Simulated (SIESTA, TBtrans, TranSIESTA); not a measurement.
# Ca(111) with the stacking steps -: electron transport, part 2 of 4

A study of how the conductance of Ca(111) with the stacking steps - changes with the level of theory. The current runs along the third cell vector; the first and last atoms are layers of the leads.

SIESTA 5.4.2, TranSIESTA 5.4.2 and TBtrans 5.4.2; PBE, numerical atomic orbitals (DZP), PseudoDojo norm-conserving files converted to PSML; other levels are named step by step (the session's first sound run).

So far. Step 2 (One principal layer of the lead): SIESTA lists orbital radii in bohr. The longest on the lead's atoms, 8.41 bohr, is 4.45 Å, so two such orbitals overlap up to 8.90 Å; the nearest atoms of layers two apart are 12.95 Å apart. The projectors of the pseudopotentials let the Hamiltonian reach a little farther than the overlap. Step 3 (The junction at zero bias, case PBE, DZP): The open region is not held to a fixed charge; it ends 5.9e-4 electron over neutrality, which is small.

## 4. T(E) at 0 V, case PBE, DZP

This step: PBE, numerical atomic orbitals (DZP), PseudoDojo norm-conserving files converted to PSML; open system by non-equilibrium Green functions (TBtrans 5.4.2).

With the Hamiltonian fixed, the transmission follows on an energy grid along the real axis; no further self-consistency is needed.

Input file TBT.fdf:

```
TS.Voltage 0 eV
%block TBT.k
  14 0 0 0.0
  0 14 0 0.0
  0 0 1 0.0
%endblock TBT.k
%block TBT.Contour.line
  from -1.02 eV to 1.02 eV
  delta 0.04 eV
  method mid-rule
%endblock TBT.Contour.line
TBT.T.Bulk true
TBT.DOS.Gf true
TBT.T.Eig 0
TBT.Elecs.Eta 0.0001 eV
%include DEV.fdf
```

Command:

```
$ OMP_NUM_THREADS=1 mpirun -n 4 tbtrans TBT.fdf > dzp.tbt0.out
```

The log of the run:

```text
[set-up: chosen lines alone; mixer, timer, moment and ruler lines and repeats of a warning are left out throughout]
                           *  WELCOME TO TBtrans  *
reinit: Reading from file TBT.fdf
reinit: System Label: DEV
tbt: Number of transport k-points = 100
tbt: Electronic temperature (reference)             =  300.0000 K
tbt: No applied bias
tbt:           >> Electrodes <<
tbt: >> Left
tbt:   Chemical shift                               =    0.000000 eV
tbt:   Electronic temperature                       =  300.000000 K
tbt:   Electrode self-energy imaginary Eta          =  0.1000E-03 eV
tbt: >> Right
tbt:   Chemical shift                               =    0.000000 eV
tbt:   Electronic temperature                       =  300.000000 K
tbt:   Electrode self-energy imaginary Eta          =  0.1000E-03 eV
ts:              >> TBtrans contour <<
 Left principal cell is perfect!
 Right principal cell is perfect!
Region (8): [A]-device
  [ 4 -- 11 ]
  [ 1 -- 3 ]
  [ 4 -- 5 ]
  [ 12 -- 14 ]
  [ 10 -- 11 ]
Region (5): [TRI] device region
tbt: [memory] sum of electrode and sparse: 947.742 kB
tbt: Estimated file size of DEV.TBT.nc: 2.516 MB
[...]
Currents (ensure entire Fermi function window):
Left -> Right, V [V] / I [A]:  0.00000     V /  0.00000     A
Left -> Right, V [V] / P [W]:  0.00000     V /  0.00000     W
```

Elapsed: 5.4 s, on 4 MPI ranks of Arm Neoverse V2, shared host; peak memory 0.17 GiB.

This step gave:

```yaml
transmission_at_the_fermi_level: 1.146
open_channels_of_the_lead: 1.198
conductance: 1.152 G₀
conductance_per_area: 6.76e14 S/m²
```

One spin. Table of transmission by energy, zero at the Fermi level:

| energy (eV) | transmission |
| --- | --- |
| -1.000 | 0.994 |
| -0.920 | 0.984 |
| -0.840 | 1.07 |
| -0.800 | 0.954 |
| -0.720 | 1.04 |
| -0.600 | 1.12 |
| -0.520 | 1.07 |
| -0.440 | 1.09 |
| -0.360 | 1.11 |
| -0.320 | 1.06 |
| -0.240 | 1.07 |
| -0.160 | 1.12 |
| -0.040 | 1.14 |
| 0.000 | 1.15 |
| 0.040 | 1.21 |
| 0.160 | 1.01 |
| 0.240 | 1.04 |
| 0.320 | 0.997 |
| 0.440 | 0.969 |
| 0.520 | 0.865 |
| 0.600 | 0.986 |
| 0.720 | 1.17 |
| 0.800 | 1.17 |
| 0.920 | 1.24 |
| 1.000 | 1.23 |

At the mean Fermi level; k in fractions of b1, b2. Transmission by k, the first 40 of 100 rows:

| k1 | k2 | weight | t |
| --- | --- | --- | --- |
| -0.4286 | 2.29e-17 | 0.0102 | 1.873 |
| -0.3571 | 9.60e-18 | 0.0102 | 0.9997 |
| -0.2857 | 1.05e-17 | 0.0102 | 1.23e-7 |
| -0.2143 | 1.15e-17 | 0.0102 | 0.9999 |
| -0.1429 | 5.26e-18 | 0.0102 | 0.9999 |
| -0.07143 | 2.63e-18 | 0.0102 | 0.9999 |
| 0 | 0 | 0.005102 | 0.9999 |
| 0.5 | -1.49e-17 | 0.005102 | 1.798 |
| -0.4286 | 0.07143 | 0.0102 | 1.858 |
| -0.3571 | 0.07143 | 0.0102 | 0.9858 |
| -0.2857 | 0.07143 | 0.0102 | 0.9999 |
| -0.2143 | 0.07143 | 0.0102 | 6.03e-6 |
| -0.1429 | 0.07143 | 0.0102 | 0.9999 |
| -0.07143 | 0.07143 | 0.0102 | 0.9999 |
| 0 | 0.07143 | 0.0102 | 0.9999 |
| 0.07143 | 0.07143 | 0.0102 | 0.9999 |
| 0.1429 | 0.07143 | 0.0102 | 0.9999 |
| 0.2143 | 0.07143 | 0.0102 | 0.9999 |
| 0.2857 | 0.07143 | 0.0102 | 6.02e-6 |
| 0.3571 | 0.07143 | 0.0102 | 0.9999 |
| 0.4286 | 0.07143 | 0.0102 | 0.9858 |
| 0.5 | 0.07143 | 0.0102 | 1.858 |
| -0.4286 | 0.1429 | 0.0102 | 1.888 |
| -0.3571 | 0.1429 | 0.0102 | 1.846 |
| -0.2857 | 0.1429 | 0.0102 | 0.9979 |
| -0.2143 | 0.1429 | 0.0102 | 0.9998 |
| -0.1429 | 0.1429 | 0.0102 | 0.9984 |
| -0.07143 | 0.1429 | 0.0102 | 0.9999 |
| 0 | 0.1429 | 0.0102 | 0.9999 |
| 0.07143 | 0.1429 | 0.0102 | 0.9999 |
| 0.1429 | 0.1429 | 0.0102 | 0.9999 |
| 0.2143 | 0.1429 | 0.0102 | 0.9999 |
| 0.2857 | 0.1429 | 0.0102 | 0.9984 |
| 0.3571 | 0.1429 | 0.0102 | 0.9998 |
| 0.4286 | 0.1429 | 0.0102 | 0.9979 |
| 0.5 | 0.1429 | 0.0102 | 1.846 |
| -0.4286 | 0.2143 | 0.0102 | 1.869 |
| -0.3571 | 0.2143 | 0.0102 | 1.869 |
| -0.2857 | 0.2143 | 0.0102 | 0.9944 |
| -0.2143 | 0.2143 | 0.0102 | 0.9974 |

Mulliken DOS an atom, one spin over height of the atomic layer and energy from the Fermi level.

Ten even steps from '_' (0.25 states/eV) to '@' (0.75 states/eV), each cell a mean:
```
--............--
--........::--==
::..____......::
@@##########**##
--::::::::::::--
@@%%%%%%####****
::............::
..........____..
::..::::......::
................
::............::
..________......
..............::
................
..__....__......
................
....______......
................
________________
________________
________________
________________
```
Columns: height of the atomic layer (Å) from 11.2 to 33.5; rows upwards: energy from the Fermi level (eV) from -1 to 1.

One spin. Open channels of the lead against energy, zero at the Fermi level:

energy (eV), open channels of the lead and a bar from the least value:
```
   -1.000       0.99 ###
   -0.920       0.98 ##
   -0.800       0.95 
   -0.720       1.05 ######
   -0.600       1.14 ############
   -0.520       1.08 ########
   -0.440       1.11 ##########
   -0.320       1.08 ########
   -0.240       1.11 ##########
   -0.160       1.17 ##############
   -0.040       1.20 ################
    0.000       1.20 ################
    0.040       1.26 ####################
    0.160       1.12 ###########
    0.240       1.12 ###########
    0.320       1.06 #######
    0.440       1.15 #############
    0.520       0.98 ##
    0.600       1.11 ##########
    0.720       1.35 ##########################
    0.800       1.29 ######################
    0.920       1.41 ##############################
    1.000       1.29 ######################
```

One spin; device region. Table of density of states, device by energy, zero at the Fermi level; read off at these points:

| energy (eV) | density of states, device (states/eV) |
| --- | --- |
| -1.000 | 2.10 |
| -0.960 | 1.94 |
| -0.880 | 1.91 |
| -0.840 | 2.55 |
| -0.800 | 1.93 |
| -0.720 | 2.08 |
| -0.680 | 2.11 |
| -0.640 | 2.04 |
| -0.560 | 2.40 |
| -0.520 | 2.36 |
| -0.440 | 2.78 |
| -0.400 | 2.50 |
| -0.360 | 2.46 |
| -0.280 | 2.65 |
| -0.240 | 2.64 |
| -0.200 | 2.46 |
| -0.120 | 2.47 |
| -0.080 | 2.37 |
| -0.040 | 2.50 |
| 0.000 | 2.46 |
| 0.040 | 2.76 |
| 0.080 | 2.45 |
| 0.120 | 2.51 |
| 0.200 | 2.64 |
| 0.240 | 2.86 |
| 0.280 | 2.64 |
| 0.360 | 2.31 |
| 0.400 | 2.04 |
| 0.440 | 3.29 |
| 0.520 | 8.01 |
| 0.560 | 4.06 |
| 0.640 | 2.52 |
| 0.680 | 7.83 |
| 0.720 | 3.03 |
| 0.800 | 2.51 |
| 0.840 | 2.66 |
| 0.880 | 3.35 |
| 0.960 | 2.70 |
| 1.000 | 2.73 |

The conductance is 1.15 G0. By hand: With G0 = 2e²/h = 77.48 µS, G = 1.15 × 77.48 µS = 89.2 µS, a resistance of 11.2 kΩ a cell. Per area that is a resistance of 0.00148 Ω µm², or 0.0665 fΩ m² once the contact resistance of the lead's 1.206 channels (thermal mean) is taken off.

## 5. The junction at zero bias

This step: PBE, numerical atomic orbitals (DZ), PseudoDojo norm-conserving files converted to PSML; open system by non-equilibrium Green functions (TranSIESTA 5.4.2).

Changed here: basis DZ. A smaller basis is cheaper as a rule and a larger one more complete; the conductance shows what that is worth. The electrode was run again at this level first.

Input file DEV.fdf:

```
SystemLabel DEV
NumberOfAtoms 14
NumberOfSpecies 1
%block ChemicalSpeciesLabel
  1 20 Ca
%endblock ChemicalSpeciesLabel
LatticeConstant 1.0 Ang
%block LatticeVectors
  3.903229 0.000000 0.000000
  1.951615 3.380296 0.000000
  0.000000 0.000000 44.617629
%endblock LatticeVectors
AtomicCoordinatesFormat Ang
%block AtomicCoordinatesAndAtomicSpecies
  0.000000 0.000000 1.593487 1
  1.951615 1.126765 4.780460 1
  3.903229 2.253531 7.967434 1
  0.000000 0.000000 11.154407 1
  1.951615 1.126765 14.341381 1
  3.903229 2.253531 17.528354 1
  1.951615 1.126765 20.715328 1
  3.903229 2.253531 23.902301 1
  0.000000 0.000000 27.089275 1
  1.951615 1.126765 30.276248 1
  3.903229 2.253531 33.463222 1
  0.000000 0.000000 36.650195 1
  1.951615 1.126765 39.837169 1
  3.903229 2.253531 43.024142 1
%endblock AtomicCoordinatesAndAtomicSpecies
XC.Functional GGA
XC.Authors PBE
PAO.BasisSize DZ
PAO.EnergyShift 0.01 Ry
PAO.SplitNorm 0.15
Mesh.Cutoff 300 Ry
ElectronicTemperature 300 K
Spin non-polarized
MaxSCFIterations 200
SCF.MustConverge true
SCF.DM.Tolerance 0.002
SCF.H.Tolerance 0.03 eV
TS.SCF.DM.Tolerance 0.0001
TS.SCF.H.Tolerance 2.205e-04 Ry
SCF.Mixer.Method Pulay
SCF.Mixer.Weight 0.05
SCF.Mixer.History 10
WriteMullikenPop 1
%block kgrid.MonkhorstPack
  8 0 0 0.0
  0 8 0 0.0
  0 0 2 0.0
%endblock kgrid.MonkhorstPack
%block TS.Elecs
  Left
  Right
%endblock TS.Elecs
%block TS.Elec.Left
  HS ELEC.TSHS
  DM-init bulk
  chemical-potential Left
  semi-inf-direction -A3
  electrode-position 1
  bulk true
  Eta 0.0001 eV
  Out-of-core true
  tbt.Out-of-core false
%endblock TS.Elec.Left
%block TS.Elec.Right
  HS ELEC.TSHS
  DM-init bulk
  chemical-potential Right
  semi-inf-direction +A3
  electrode-position end -1
  bulk true
  Eta 0.0001 eV
  Out-of-core true
  tbt.Out-of-core false
%endblock TS.Elec.Right
%block TS.ChemPots
  Left
  Right
%endblock TS.ChemPots
%block TS.ChemPot.Left
  mu V/2
  contour.eq
    begin
      C-Left
      T-Left
    end
%endblock TS.ChemPot.Left
%block TS.Contour.C-Left
  part circle
  from -70.0 eV + V/2 to -10 kT + V/2
  points 40
  method g-legendre
%endblock TS.Contour.C-Left
%block TS.Contour.T-Left
  part tail
  from prev to inf
  points 10
  method g-fermi
%endblock TS.Contour.T-Left
%block TS.ChemPot.Right
  mu -V/2
  contour.eq
    begin
      C-Right
      T-Right
    end
%endblock TS.ChemPot.Right
%block TS.Contour.C-Right
  part circle
  from -70.0 eV - V/2 to -10 kT - V/2
  points 40
  method g-legendre
%endblock TS.Contour.C-Right
%block TS.Contour.T-Right
  part tail
  from prev to inf
  points 10
  method g-fermi
%endblock TS.Contour.T-Right
TS.Elecs.Neglect.Principal true
TS.Contours.Eq.Pole 2.5 eV
%block TS.Contours.nEq
  neq
%endblock TS.Contours.nEq
%block TS.Contour.nEq.neq
  part line
  from -|V|/2 - 5 kT to |V|/2 + 5 kT
  delta 0.02 eV
  method mid-rule
%endblock TS.Contour.nEq.neq
Diag.ParallelOverK true
SaveElectrostaticPotential true
DM.UseSaveDM true
SolutionMethod transiesta
TS.Voltage 0 eV
TS.SCF.dQ.Converge false
TS.Contours.nEq.Eta 0.005 eV
```

Command:

```
$ OMP_NUM_THREADS=1 mpirun -n 4 siesta DEV.fdf > dz.scf0.out
```

The log of the run:

```text
[...]
initatomlists: Number of atoms, orbitals, and projectors:     14    84   252
siesta: k-grid: Number of k-points = 77
ts: Voltage                                         =    0.0000 Volts
Attempting to read DM, EDM from TSDE file... Failed...
Attempting to read DM from file... Failed...
InitMesh: MESH = 36 x 36 x 480 = 622080
[...]
iscf     Eharris(eV)        E_KS(eV)     FreeEng(eV)     dDmax    Ef(eV) dHmax(eV)
[...]
ts-scf:    6   -17432.218886   -17432.222400   -17432.222400  0.001810  2.508792  0.010612
ts-q:    81.144    31.147    -1.140    31.147    -1.141  0.994E-02
ts-scf:    7   -17432.214561   -17432.218509   -17432.218509  0.002134  2.508792  0.001237
ts-q:    81.144    31.147    -1.140    31.147    -1.141  0.988E-02
ts-scf:    8   -17432.217536   -17432.218026   -17432.218026  0.000279  2.508792  0.000067
ts-q:    81.144    31.147    -1.140    31.147    -1.141  0.988E-02
ts-scf:    9   -17432.218024   -17432.218025   -17432.218025  0.000002  2.508792  0.000061
[...]
SCF Convergence by DM+H criterion
max |DM_out - DM_in|         :     0.0000020637
max |H_out - H_in|      (eV) :     0.0000611043
     Q(TS) - Q(dev)          :     0.0098827620
SCF cycle converged after 9 iterations
Total charge                  [Q]  :    140.00988
Excess charge                [dQ]  :  9.88276E-03
siesta:         Total =  -14711.343075
siesta:         Fermi =       2.508792
Job completed
```

Wall time 6.5 s (4 MPI ranks); peak memory 0.74 GiB.

The run finished with changed settings (basis = "DZ"); it serves as a test.

At this level the lead has no channel at the Fermi level, though it is a metal at the first level: this basis is too small to describe it, and what T shows is the broadening's floor.

Side by side:

| quantity | this run | sound run | difference |
| --- | --- | --- | --- |
| orbitals | 84 | 126 | -42 |
| excess charge of the open region (e) | 0.00988 | 5.910e-4 | 0.00929 |

## 6. T(E) at 0 V

This step: PBE, numerical atomic orbitals (DZ), PseudoDojo norm-conserving files converted to PSML; open system by non-equilibrium Green functions (TBtrans 5.4.2).

TBT.fdf is that of step 4.

Command:

```
$ OMP_NUM_THREADS=1 mpirun -n 4 tbtrans TBT.fdf > dz.tbt0.out
```

The log of the run:

```text
[set-up: chosen lines alone; mixer, timer, moment and ruler lines and repeats of a warning are left out throughout]
                           *  WELCOME TO TBtrans  *
reinit: Reading from file TBT.fdf
reinit: System Label: DEV
tbt: Number of transport k-points = 100
tbt: Electronic temperature (reference)             =  300.0000 K
tbt: No applied bias
tbt:           >> Electrodes <<
tbt: >> Left
tbt:   Chemical shift                               =    0.000000 eV
tbt:   Electronic temperature                       =  300.000000 K
tbt:   Electrode self-energy imaginary Eta          =  0.1000E-03 eV
tbt: >> Right
tbt:   Chemical shift                               =    0.000000 eV
tbt:   Electronic temperature                       =  300.000000 K
tbt:   Electrode self-energy imaginary Eta          =  0.1000E-03 eV
ts:              >> TBtrans contour <<
 Left principal cell is perfect!
 Right principal cell is perfect!
Region (8): [A]-device
  [ 4 -- 11 ]
  [ 1 -- 3 ]
  [ 4 -- 5 ]
  [ 12 -- 14 ]
  [ 10 -- 11 ]
Region (5): [TRI] device region
tbt: [memory] sum of electrode and sparse: 211.219 kB
tbt: Estimated file size of DEV.TBT.nc: 1.699 MB
[...]
Currents (ensure entire Fermi function window):
Left -> Right, V [V] / I [A]:  0.00000     V /  0.00000     A
Left -> Right, V [V] / P [W]:  0.00000     V /  0.00000     W
```

Elapsed: 1.6 s, on 4 MPI ranks; peak memory 0.17 GiB.

The run finished with changed settings (basis = "DZ"); it serves as a test.

At this level the lead has no channel at the Fermi level, though it is a metal at the first level: this basis is too small to describe it, and what T shows is the broadening's floor.

## 7. Self-consistent junction, 0 V, case basis TZP, energy shift 0.002 Ry

This step: PBE, numerical atomic orbitals (TZP), PseudoDojo norm-conserving files converted to PSML; open system by non-equilibrium Green functions (TranSIESTA 5.4.2).

Changed here: basis TZP, energy shift 0.002 Ry. A smaller basis is cheaper as a rule and a larger one more complete; the conductance shows what that is worth. The electrode was run again at this level first.

Changes to DEV.fdf since step 5:

```diff
@@ -31,4 +31,4 @@
 XC.Authors PBE
-PAO.BasisSize DZ
-PAO.EnergyShift 0.01 Ry
+PAO.BasisSize TZP
+PAO.EnergyShift 0.002 Ry
 PAO.SplitNorm 0.15
```

Command:

```
$ OMP_NUM_THREADS=1 mpirun -n 4 siesta DEV.fdf > long.scf0.out
```

The log of the run:

```text
[...]
initatomlists: Number of atoms, orbitals, and projectors:     14   140   252
siesta: k-grid: Number of k-points = 77
ts: Voltage                                         =    0.0000 Volts
Attempting to read DM, EDM from TSDE file... Failed...
Attempting to read DM from file... Failed...
InitMesh: MESH = 36 x 36 x 480 = 622080
[...]
iscf     Eharris(eV)        E_KS(eV)     FreeEng(eV)     dDmax    Ef(eV) dHmax(eV)
[...]
ts-scf:   13   -17402.708397   -17402.701480   -17402.701480  0.000858 -4.147228  0.009304
[...]
ts-scf:   15   -17402.695474   -17402.697279   -17402.697279  0.000171 -4.147228  0.000685
ts-q:    79.744    29.746     0.256    29.746     0.255  0.727E-03
ts-scf:   16   -17402.697203   -17402.697240   -17402.697240  0.000010 -4.147228  0.000689
[...]
SCF Convergence by DM+H criterion
max |DM_out - DM_in|         :     0.0000098538
max |H_out - H_in|      (eV) :     0.0006885147
     Q(TS) - Q(dev)          :     0.0007268438
SCF cycle converged after 16 iterations
Total charge                  [Q]  :    140.00073
Excess charge                [dQ]  :  7.26844E-04
siesta:         Total =  -14735.734080
siesta:         Fermi =      -4.147228
Job completed
```

The job ended after 41 s (4 MPI ranks; peak memory 1 GiB).

The open region is not held to a fixed charge; it ends 7.3e-4 electron over neutrality, which is small.

## 8. Transmission at zero bias, case basis TZP, energy shift 0.002 Ry

This step: PBE, numerical atomic orbitals (TZP), PseudoDojo norm-conserving files converted to PSML; open system by non-equilibrium Green functions (TBtrans 5.4.2).

TBT.fdf is that of step 6.

Command:

```
$ OMP_NUM_THREADS=1 mpirun -n 4 tbtrans TBT.fdf > long.tbt0.out
```

The log of the run:

```text
[set-up: chosen lines alone; mixer, timer, moment and ruler lines and repeats of a warning are left out throughout]
                           *  WELCOME TO TBtrans  *
reinit: Reading from file TBT.fdf
reinit: System Label: DEV
tbt: Number of transport k-points = 100
tbt: Electronic temperature (reference)             =  300.0000 K
tbt: No applied bias
tbt:           >> Electrodes <<
tbt: >> Left
tbt:   Chemical shift                               =    0.000000 eV
tbt:   Electronic temperature                       =  300.000000 K
[...]
tbt:   Chemical shift                               =    0.000000 eV
tbt:   Electronic temperature                       =  300.000000 K
tbt:   Electrode self-energy imaginary Eta          =  0.1000E-03 eV
ts:              >> TBtrans contour <<
 Left principal cell is perfect!
 Right principal cell is perfect!
Region (8): [A]-device
  [ 4 -- 11 ]
  [ 1 -- 3 ]
  [ 4 -- 6 ]
  [ 12 -- 14 ]
  [ 9 -- 11 ]
Region (4): [TRI] device region
tbt: [memory] sum of electrode and sparse: 2.053 MB
tbt: Estimated file size of DEV.TBT.nc: 2.789 MB
[...]
Currents (ensure entire Fermi function window):
Left -> Right, V [V] / I [A]:  0.00000     V /  0.00000     A
Left -> Right, V [V] / P [W]:  0.00000     V /  0.00000     W
```

Wall time 6.9 s (4 MPI ranks); peak memory 0.18 GiB.

One spin. Table of transmission by energy, zero at the Fermi level:

energy (eV), transmission and a bar from the least value:
```
   -1.000       0.96 
   -0.920       1.01 ####
   -0.880       1.01 #####
   -0.800       1.07 ##########
   -0.720       1.08 ##########
   -0.640       1.07 ##########
   -0.600       1.07 ##########
   -0.520       1.07 ##########
   -0.440       1.09 ############
   -0.360       1.12 ##############
   -0.320       1.11 #############
   -0.280       1.12 ###############
   -0.240       1.08 ###########
   -0.160       1.12 ###############
   -0.120       1.14 ################
   -0.040       1.11 ##############
    0.000       1.16 ##################
    0.040       1.16 ##################
    0.080       1.22 ########################
    0.120       1.15 #################
    0.160       1.11 #############
    0.200       1.16 ##################
    0.240       1.06 #########
    0.320       1.03 #######
    0.360       1.02 ######
    0.440       1.01 #####
    0.520       1.08 ###########
    0.600       1.04 #######
    0.640       1.08 ###########
    0.720       1.25 ###########################
    0.760       1.29 ##############################
    0.800       1.28 ##############################
    0.880       1.20 ######################
    0.920       1.19 #####################
    1.000       1.26 ###########################
```

The conductance is 1.15 G0, within 0.5 % of that of the case PBE, DZP. Per area that is a resistance of 0.00148 Ω µm², or 0.0445 fΩ m² once the contact resistance of the lead's 1.184 channels (thermal mean) is taken off.

(Continued in part 3 of 4.)

[Logs are printed without paths, hosts, clocks, repeated set-up lines and the standing remarks that a program may print on its own settings, such as how far it seeks lower states.]

[Hosts, paths, dates, database ids (printed as entryN), source tags and the programs' standing remarks are cut or masked in the printed files.]

[The hand estimate by Mott's formula is printed only where it lies within 25 % of the full integral.]
